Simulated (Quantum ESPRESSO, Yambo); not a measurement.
# WS2 (2H monolayer): G0W0 with Yambo, start to end, part 2 of 3

Aim: the G0W0 gap of WS2 (2H monolayer) on PBE, step by step.

Quantum ESPRESSO 7.5 and Yambo 5.3.0; PBE and many-body steps on it, plane waves. Known limits of the many-body steps: not at the basis limit; no spin-orbit coupling.

So far. Step 2 (Ground state): The gap is direct, at (0.333, 0.333, 0.000). Step 3 (Bands along the symmetry lines): The gap is 1.811 eV, as in the run before at this level.

## Step 4: Empty states on the mesh, 9×9×1 mesh, 79 bands

Level of this step: DFT, PBE, plane waves, norm-conserving pseudopotentials (Quantum ESPRESSO).

The sums over transitions need many empty states on a uniform mesh; this step solves for them.

pw.in

```
&control
  calculation = 'nscf'
  prefix = 'x'
  outdir = 'o'
  pseudo_dir = 'pseudo'
/
&system
  ibrav = 0
  nat = 3
  ntyp = 2
  ecutwfc = 62.0
  nbnd = 79
  force_symmorphic = .true.
/
&electrons
  conv_thr = 1e-9
  electron_maxstep = 80
  diago_full_acc = .true.
  diago_thr_init = 5e-6
/
ATOMIC_SPECIES
  W 183.84 W.upf
  S 32.06 S.upf
CELL_PARAMETERS angstrom
  3.1869316789 -0.0000000002 0.0000000000
  -1.5934658393 2.7599637942 0.0000000000
  0.0000000000 0.0000000000 16.0000000000
ATOMIC_POSITIONS crystal
  W 0.3333333333 0.6666666667 0.5000000000
  S 0.6666666667 0.3333333333 0.5982131476
  S 0.6666666667 0.3333333333 0.4017868524
K_POINTS automatic
  9 9 1 0 0 0
```

The run is started by

```console
$ OMP_NUM_THREADS=1 mpirun -n 8 pw.x -nk 4 -in pw.in > pw.out
```

The program printed:

```text
[banner, memory and clock lines left out]
Program PWSCF v.7.5 starts

     Atomic positions and unit cell read from directory:
     o/x.save/

     Message from routine setup:
     using ibrav=0 with symmetry is DISCOURAGED, use correct ibrav instead

     bravais-lattice index     =            0
     lattice parameter (alat)  =       6.0224  a.u.
     unit-cell volume          =     949.7137 (a.u.)^3
     number of atoms/cell      =            3
     number of atomic types    =            2
     number of electrons       =        26.00
     number of Kohn-Sham states=           79
     kinetic-energy cutoff     =      62.0000  Ry
     charge density cutoff     =     248.0000  Ry
     Exchange-correlation= PBE
                           (   1   4   3   4   0   0   0)

     celldm(1)=   6.022428  celldm(2)=   0.000000  celldm(3)=   0.000000
     celldm(4)=   0.000000  celldm(5)=   0.000000  celldm(6)=   0.000000

     crystal axes: (cart. coord. in units of alat)
               a(1) = (   1.000000  -0.000000   0.000000 )
               a(2) = (  -0.500000   0.866025   0.000000 )
               a(3) = (   0.000000   0.000000   5.020503 )

     reciprocal axes: (cart. coord. in units 2 pi/alat)
               b(1) = (  1.000000  0.577350 -0.000000 )
               b(2) = (  0.000000  1.154701 -0.000000 )
               b(3) = ( -0.000000 -0.000000  0.199183 )
     Pseudo is Norm-conserving + core correction, Zval = 14.0
     Generated using ONCVPSP code by D. R. Hamann
     Using radial grid of 1396 points,  8 beta functions with:
     Pseudo is Norm-conserving + core correction, Zval =  6.0
     Generated using ONCVPSP code by D. R. Hamann
     Using radial grid of 1146 points,  6 beta functions with:
     W                14.00   183.84000     W ( 1.00)
     S                 6.00    32.06000     S ( 1.00)

     12 Sym. Ops. (no inversion) found

   Cartesian axes

     site n.     atom                  positions (alat units)
         1        W      tau(   1) = (  -0.0000000   0.5773503   2.5102515  )
         2        S      tau(   2) = (   0.5000000   0.2886751   3.0033309  )
         3        S      tau(   3) = (   0.5000000   0.2886751   2.0171721  )

     number of k points=    12
                       cart. coord. in units 2pi/alat
        k(    1) = (   0.0000000   0.0000000   0.0000000), wk =   0.0246914
        k(    2) = (   0.0000000   0.1283001   0.0000000), wk =   0.1481481
        k(    3) = (   0.0000000   0.2566001   0.0000000), wk =   0.1481481
[...]
k(   11) = (   0.2222222   0.5132002   0.0000000), wk =   0.2962963
        k(   12) = (   0.3333333   0.5773503   0.0000000), wk =   0.0493827

     Dense  grid:    62407 G-vectors     FFT dimensions: (  32,  32, 160)

     The potential is recalculated from file :
     o/x.save/charge-density

     Starting wfcs are   18 randomized atomic wfcs +   61 random wfcs

     Band Structure Calculation

     End of band structure calculation

          k = 0.0000 0.0000 0.0000 (  7833 PWs)   bands (ev):

   -73.4103 -37.6400 -37.4886 -37.4886 -14.0833 -12.4618  -5.6711  -2.1899
    -2.1899  -1.4559  -0.9676  -0.9676   0.6068   3.5180   3.5180   3.6644
     3.6644   5.5754   6.1880   6.2014   7.5642   9.2387   9.3798  10.9645
[...]
30.7891  30.7891  31.4966  31.4966  31.7811  32.3386  32.7466

          k = 0.0000 0.1283 0.0000 (  7865 PWs)   bands (ev):

[...]
31.0824  31.2540  31.4517  31.8473  32.6752  32.7795  32.9051

          k = 0.0000 0.2566 0.0000 (  7883 PWs)   bands (ev):

[...]
26.8647  26.9672  27.7385  28.1200  28.5786  28.6998  28.7312  29.5939
    30.1919  30.3909  30.4973  30.7995  31.0674  31.5674  31.6208  31.9397
    31.9889  32.2086  32.5204  32.8810  32.9544  33.1050  33.5840

          k = 0.0000 0.3849 0.0000 (  7849 PWs)   bands (ev):

     [... further k-points ...]

     highest occupied, lowest unoccupied level (ev):     0.6479    2.4592

     XML data file, pseudopotentials, collected wavefunctions
```

Run time: 6.5 s. Hardware: 8 MPI ranks of AMD EPYC 7B13 (Zen 3), shared host; peak memory 0.68 GiB; 51 s of CPU time.

Numbers from this step:

* gap: 1.811 eV
* k of the valence top: 0.3333, 0.3333, 0
* k of the conduction bottom: 0.3333, 0.3333, 0
* least direct gap: 1.811 eV
* k points computed: 12
* lowest point of the top converged band, above the valence top: 32.10 eV

On this mesh the gap is 1.811 eV.

## Step 5: Conversion and set-up

This step: Yambo 5.3.0; conversion and set-up on PBE, plane waves, norm-conserving pseudopotentials.

The states are converted to the many-body program's format and the q mesh is built.

The run is started by

```console
$ (cd o/x.save; p2y > p2y.log; mv SAVE ../..); yambo > setup.log
```

The program printed:

```text
 Yambo, version 5.3.0

 [02] CORE Variables Setup
 =========================

  [02.01] Unit cells
  ==================

  Cell kind             :  HCP
  Atoms in the cell     :  W  S
  number of W  atoms    :  1
  number of S  atoms    :  2

  List of atomic masses
  Mass of W     :  183.8400
  Mass of S     :  32.06000

  List of atomic coordinates    : [cc]
  W1       : -0.11215E-09   3.4771       15.118      order 1
  S1       :   3.01121   1.73853  18.08734  order 2
  S2       :   3.01121   1.73853  12.14827  order 3

  Alat factors          :   6.02243   5.21558  30.23562 [a.u.]
  Direct lattice volume :  949.7137 [a.u.]
  Direct lattice vectors:  A[ 1 ]  A[ 2 ]  A[ 3 ]
   A[ 1 ]:   1.0000     -0.72465E-10   0.0000      [iru]
    6.0224     -0.37795E-09   0.0000      [cc]
   A[ 2 ]: -0.500000  1.000000  0.000000  [iru]
  -3.011214  5.215576  0.000000  [cc]
   A[ 3 ]:  0.000000  0.000000  1.000000  [iru]
    0.00000   0.00000  30.23562  [cc]

  Recip. lattice volume :  0.261184 [a.u.]
  Recip. lattice vectors:  B[ 1 ]  B[ 2 ]  B[ 3 ]
   B[ 1 ]:  1.000000  0.500000  0.000000  [iku]
   1.043298  0.602348 -0.000000  [cc]
   B[ 2 ]:  0.72465E-10   1.0000       0.0000      [iku]
   0.75602E-10   1.2047      -0.0000      [cc]
   B[ 3 ]:  0.000000  0.000000  1.000000  [iku]
  -0.000000 -0.000000  0.207807  [cc]

  [02.02] Symmetries
  ==================

  Inversion symmetry    : yes
  Spatial inversion     : no
  Inversion index       :  13
  K-space Time-reversal : yes
  Magnetic symmetries   : no
  Time-reversal derived K-space symmetries:  13  24
  Group table correct   : yes
  Symmetries units      :  [cc]

   [S  1]:   1.0000     -0.28958E-26   0.0000      0.66706E-16   1.0000       0.0000       0.0000       0.0000       1.0000
   [S  2]:  -1.0000      0.12551E-09   0.0000      0.10870E-09   1.0000       0.0000       0.0000       0.0000      -1.0000
   [S  3]: -0.500000  0.866025  0.000000 -0.866025 -0.500000  0.000000  0.000000  0.000000  1.000000
[...]
[S  9]: -0.500000 -0.866025  0.000000  0.866025 -0.500000  0.000000  0.000000  0.000000 -1.000000
   [S 10]: -0.500000  0.866025  0.000000 -0.866025 -0.500000  0.000000  0.000000  0.000000 -1.000000
     [... 12 further rows ...]
   [S*23]: -0.500000 -0.866025 -0.000000 -0.866025  0.500000 -0.000000 -0.000000 -0.000000 -1.000000
   [S*24]: -0.500000  0.866025 -0.000000  0.866025  0.500000 -0.000000 -0.000000 -0.000000 -1.000000

  [02.03] Reciprocal space
  ========================

  nG shells         :  3087
  nG charge         :   62407
  nG WFs            :   9967
  nC WFs            :   7883
  G-vecs. in first 80 shells:  [ Number ]
    1   3   5   7   9  11  17  29  31
    43   55   57   69   81   83   95   97  109
   121  123  129  141  153  165  177  189  191
[...]
767   779   791   803   815   839   851   863
  ...
  Shell energy in first 80 shells:  [ mHa ]
[...]
WF components:   7865
  K [ 3]         [rlu]:  0.57421E-26  0.22222       0.0000
         WF components:   7883
[...]
K [ 8]         [rlu]:  0.111111  0.333333  0.000000
[...]
K [ 9]         [rlu]:  0.111111  0.444444  0.000000
[...]
K [10]         [rlu]:  0.222222  0.222222  0.000000
[...]
K [11]         [rlu]:  0.222222  0.333333  0.000000
         WF components:   7779
  K [12]         [rlu]:  0.333333  0.333333  0.000000
         WF components:   7764

  [02.05] Energies & Occupations
  ==============================

  [X] === General ===
  [X] Electronic Temperature                        :  0.000000  0.000000 [eV K]
  [X] Bosonic    Temperature                        :  0.000000  0.000000 [eV K]
  [X] Finite Temperature mode                       : no
  [X] El. density                                   :  0.18475E+24 [cm-3]
  [X] Fermi Level                                   :  0.647894 [eV]

  [X] === Gaps and Widths ===
  [X] Conduction Band Min                           :  1.811259 [eV]
  [X] Valence Band Max                              :  0.000000 [eV]
  [X] Filled Bands                                  :  13
  [X] Empty Bands                                   :   14   79
  [X] Direct Gap                                    :  1.811259 [eV]
  [X] Direct Gap localized at k                     :  12
  [X] Indirect Gap                                  :  1.811259 [eV]
  [X] Indirect Gap between kpts                     :  12  12
  [X] Last valence band width                       :  1.187907 [eV]
  [X] 1st conduction band width                     :  1.058884 [eV]

  E @ K [ 1]:  [eV]
  -74.05814 -38.28787 -38.13647 -38.13647 -14.73115 -13.10969  -6.31897  -2.83783
[...]
occ @ K [ 1]
[...]
E @ K [ 2]:  [eV]
[...]
occ @ K [ 2]
[...]
E @ K [ 3]:  [eV]
[...]
occ @ K [ 3]
[...]
E @ K [ 8]:  [eV]
[...]
occ @ K [ 8]
[...]
E @ K [ 9]:  [eV]
[...]
occ @ K [ 9]
[...]
E @ K [10]:  [eV]
[...]
occ @ K [10]
[...]
E @ K [11]:  [eV]
[...]
occ @ K [11]
[...]
E @ K [12]:  [eV]
[...]
occ @ K [12]
[...]
0.000000  0.000000  0.000000  0.000000  0.000000  0.000000  0.000000  0.000000
   0.000000  0.000000  0.000000  0.000000  0.000000  0.000000  0.000000  0.000000

 [03] Transferred momenta grid and indexing
 ==========================================

 IBZ Q-points                                      :  12
 BZ  Q-points                                      :   81

 K/Q-points units:
 rlu = crystal or reduced units; cc = cartesian coordinates; iku = interal k-units

 Q [ 1]         [rlu]:  0.000000  0.000000  0.000000
 Q [ 2]         [rlu]:  0.85583E-17  0.11111       0.0000
 Q [ 3]         [rlu]:  0.17117E-16  0.22222       0.0000
[...]
Q [ 8]         [rlu]:  0.111111  0.333333  0.000000
 Q [ 9]         [rlu]:  0.111111  0.444444  0.000000
 Q [10]         [rlu]:  0.222222  0.222222  0.000000
 Q [11]         [rlu]:  0.222222  0.333333  0.000000
 Q [12]         [rlu]:  0.333333  0.333333  0.000000

  [03.01] X indexes
  =================

   [03.01.01] Sigma indexes
   ========================

 [06] Game Over & Game summary
```

(Continued in part 3 of 3.)

[Paths, hosts, dates, memory and timing lines, banners, echoed tables and standing remarks are left out of the program output.]

[Logs are printed without paths, hosts, clocks, repeated set-up lines and the standing remarks that a program may print on its own settings, such as how far it seeks lower states.]

[Runs of the session that timed out or met a known fault of the program may be left out.]

[Hosts, paths, dates, database ids (printed as entryN), source tags and the programs' standing remarks are cut or masked in the printed files.]
